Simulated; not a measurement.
H-CC-Cl chair monolayer: electronic bands.

Computed with an electronic-structure code: plane-wave DFT, PBE-D3(BJ), built-in PAW. Run with cutoff 420 eV, 24×24×1 k-mesh, smearing width 0.02585 eV, 1 layers, stack H-CC-Cl chair monolayer. The program's warnings: xc potential rough in thin density. Semilocal functionals give gaps that are too small, and excitons are not included.

Electronic bands along the path, in eV, zero at the Fermi level of the run, which the smearing sets inside the gap:

```tsv
point	band 5	band 6	band 7	band 8	band 9	band 10	band 11	band 12
Γ	-4.53	-4.53	-0.22	-0.22	0.20	1.44	1.92	2.89
halfway	-6.39	-5.99	-3.77	-1.07	1.61	2.05	3.01	3.35
M	-7.27	-7.01	-6.08	-1.81	2.18	2.77	4.84	5.70
halfway	-8.23	-7.05	-6.03	-3.40	3.02	4.46	4.97	5.69
K	-8.32	-6.92	-5.66	-5.09	3.40	4.43	6.23	7.65
halfway	-7.34	-6.26	-4.05	-2.02	2.10	2.45	3.71	4.51
Γ	-4.53	-4.53	-0.22	-0.22	0.20	1.44	1.92	2.89
```

The electronic bands as a text plot (rows in eV, shown from -8.2 to 2.9 only):

```
    2.7 |+      +++  +++  ++++++++              ++++++ +++      +
    2.2 |  ++++++++++    ++++++                     +++++++++++
    1.7 |+++++++   ++++++                             +   +++++++
    1.3 |++      ++                                    ++      ++
    0.8 |      ++                                        +++
    0.3 |++++++                                             +++++
   -0.1 |***                                                 ****
   -0.6 |  ******                                         *****
   -1.0 |   *    ****                                  ***  *
   -1.5 |    **      *****                            *
   -2.0 |      *          ******                    **    **
   -2.4 |       *               **                 *     *
   -2.9 |                         *              **    **
   -3.4 |        **                *            *     *
   -3.8 |          *                *          *    **
   -4.3 |           *                **      **    *
   -4.7 |****        *                 *  ***    **         *****
   -5.2 |   ****      ***               **     **         ** **
   -5.7 |       ***      ***          *********          *  *
   -6.1 |  **********       **********              ***********
   -6.6 |**  ***   ******                       ****   ** **   **
   -7.1 |       *     **************************      *  *
   -7.5 |                      ***                  ** **
   -8.0 |        **               *                *  *
         Γ                   M           K                      Γ
```

**Question.** Read off the main features.

The path shows a direct gap of 0.42 eV (valence top at Γ, conduction bottom at Γ). The 16 valence electrons fill 8 bands exactly, which allows a gap.

Wall times in the study that this comes from, which may hold more runs than are used here (PBE-D3(BJ), HC2Cl, 4 atoms, cutoff 420 eV), all on 2 threads of Arm Neoverse V2, shared host:

| run | k-mesh | runs | wall time |
| --- | --- | --- | --- |
| cell relaxation | 18×18×1 | 1 | 59 s |
| SCF, bands and DOS | 24×24×1 | 1 | 8.8 s |
| SCF and bands | 24×24×1 | 2 | 10 s each |

[Logs are printed without paths, hosts, clocks, repeated set-up lines and the standing remarks that a program may print on its own settings, such as how far it seeks lower states.]

[Hosts, paths, dates, database ids (printed as entryN), source tags and the programs' standing remarks are cut or masked in the printed files.]

[Maps of the electrostatic potential energy from the program leave out the sawtooth potential of an applied field or a dipole correction, so their vacuum need not be flat; planar profiles and work functions include it.]
